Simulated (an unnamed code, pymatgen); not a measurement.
## From a powder pattern to the unit cell

Radiation: neutrons of λ = 1 Å (absorption by B left out). One phase. Its formula is Y2B.

Calculated pattern (pymatgen): kinematic powder neutron diffraction, constant wavelength, bound coherent scattering lengths of natural elements, Lorentz factor 1/(sin² θ cos θ), nuclear scattering alone, isotropic B of 0.35 Å² (Y) and 0.61 Å² (B). In this Laue class inequivalent planes fall at the same angle; a line is named by one strong member, which may differ between radiations. Listed are lines of intensity 0.5 or more between 1° and 55°, the first 20.

| 2θ (°) | I |
| --- | --- |
| 9.099 | 25.3 |
| 17.997 | 7.0 |
| 18.256 | 10.2 |
| 18.759 | 32.5 |
| 21.550 | 100.0 |
| 27.876 | 15.5 |
| 30.347 | 46.3 |
| 30.973 | 49.9 |
| 32.346 | 11.9 |
| 35.644 | 6.4 |
| 36.052 | 1.7 |
| 36.189 | 16.0 |
| 36.458 | 8.9 |
| 36.998 | 8.9 |
| 38.046 | 32.2 |
| 38.438 | 13.0 |
| 42.152 | 6.8 |
| 43.913 | 22.2 |
| 44.261 | 1.0 |
| 46.733 | 4.1 |

Q: What are the crystal system, the lattice parameters and the possible space groups?

A cell with hexagonal axes accounts for every line: 1/d² = 4(h² + hk + k²)/(3a²) + l²/c². Least squares over the listed lines gives 4/(3a²) = 0.095058 and 1/c² = 0.002796 Å⁻².

```
2θ (°)  1/d² obs     hkl  1/d² calc
 9.099   0.02517     003    0.02517
17.997   0.09785     101    0.09785
18.256   0.10067     006    0.10067
18.759   0.10624     012    0.10624
21.550   0.13981     104    0.13980
27.876   0.23208     107    0.23208
30.347   0.27404     018    0.27403
30.973   0.28518     110    0.28518
32.346   0.31033     113    0.31034
35.644   0.37469  1 0 10    0.37470
36.052   0.38303     021    0.38303
36.189   0.38585     116    0.38585
36.458   0.39141     202    0.39142
36.998   0.40269  0 0 12    0.40269
38.046   0.42497     024    0.42498
38.438   0.43344  0 1 11    0.43343
42.152   0.51727     027    0.51726
43.913   0.55921     208    0.55921
44.261   0.56766  1 0 13    0.56766
46.733   0.62920  0 0 15    0.62920
```

Cell: a = 3.7452 Å, c = 18.9102 Å; volume 229.7 Å³.

All indices obey -h+k+l=3n, so the lattice is rhombohedrally centred (R). The space group sets no further condition on zones or rows. Absences alone leave R3, R-3, R32, R3m and R-3m; intensities must choose among them.

In the model, 3 formula units of Y2B fill the cell, 25.5 Å³ a site, density 4.09 g/cm³.

The pattern was computed from this structure, Y2B, R-3m (no. 166):

```
site  atom  x  y       z
  6c     Y  0  0  0.7422
  3a     B  0  0       0
```

A made-up structure: cell and coordinates come from a PBE relaxation of a made-up starting structure.

Wall times of the underlying runs (Y2B), all on 4 threads of Arm Neoverse V2, shared host:

| program | run | level | atoms | k-mesh | cutoff | wall time |
| --- | --- | --- | --- | --- | --- | --- |
| pymatgen | neutron powder pattern | – | – | – | – | 1.2 s |
| unnamed code | cell relaxation | PBE | 3 | 9×9×9 | 420 eV | 7.2 s |

[Logs are printed without paths, hosts, clocks, repeated set-up lines and the standing remarks that a program may print on its own settings, such as how far it seeks lower states.]

[A formula made up here can match a known compound.]
